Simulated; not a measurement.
Computed results, one entry a study.

**Core levels around Ca_B-H in BP (F-43m)**

The cell holds 65 atoms: 31 B, 32 P, 1 Ca and 1 H. Its edges and angles: a = 9.073 Å, b = 9.073 Å, c = 9.073 Å, α = 90.0°, β = 90.0°, γ = 90.0°. It derives from BP (space group F-43m). Nearest the centre at fractional (0.500, 0.500, 0.500): Ca57 at 0.67 Å, P53 at 2.12 Å, P31 at 2.13 Å, P8 at 2.73 Å, P46 at 2.79 Å, B50 at 3.25 Å, B51 at 3.25 Å, B60 at 3.25 Å.

- method: plane-wave PAW DFT, r2SCAN; core-level binding energies by total-energy differences with a full core hole, atom by atom
- program: unnamed code
- settings: cutoff 500 eV, 1×1×1 k-mesh, smearing width 0.01 eV, host energy dense -458.344 eV/atom, host miss at planned k 0.108192 eV/atom, planned k 1x1x1 Gamma-centred, labelled P_a: 63, B_b: 0, Ca_c: 56, P_d: 52, P_e: 7, B_f: 49, P_g: 36, PAW set soft 2, cell from the host's, relaxed in a run of its own
- cost: 1 run, 4.5 min in all on 4 threads of Arm Neoverse V2, shared host (the runs of this entry)
- notes: One k-point samples the zone, so gaps and level spacings can miss the band edges. Limits: sampling at the zone centre alone can move energies of charged and open-shell states by tenths of an eV or more in cells of this size; r2SCAN makes the gap too small and tends to spread out bound carriers.
- shift of P 2p on P53, 2.1 Å from the centre: -1.21 eV
- shift of P 2p on P8, 2.7 Å from the centre: +0.46 eV
- shift of P 2p on P37, 3.7 Å from the centre: +0.27 eV
- shift of B 1s on B50, 3.2 Å from the centre: -0.15 eV

The largest shift is -1.21 eV, on P53: a lower binding energy, as for an atom that has gained charge or whose hole is screened by the defect's electrons. Total-energy differences hold the final-state screening. The far atom is only some ångströms off, so it stands for the bulk roughly; holes see their images.

[Hosts, paths, dates, database ids (printed as entryN), source tags and the programs' standing remarks are cut or masked in the printed files.]
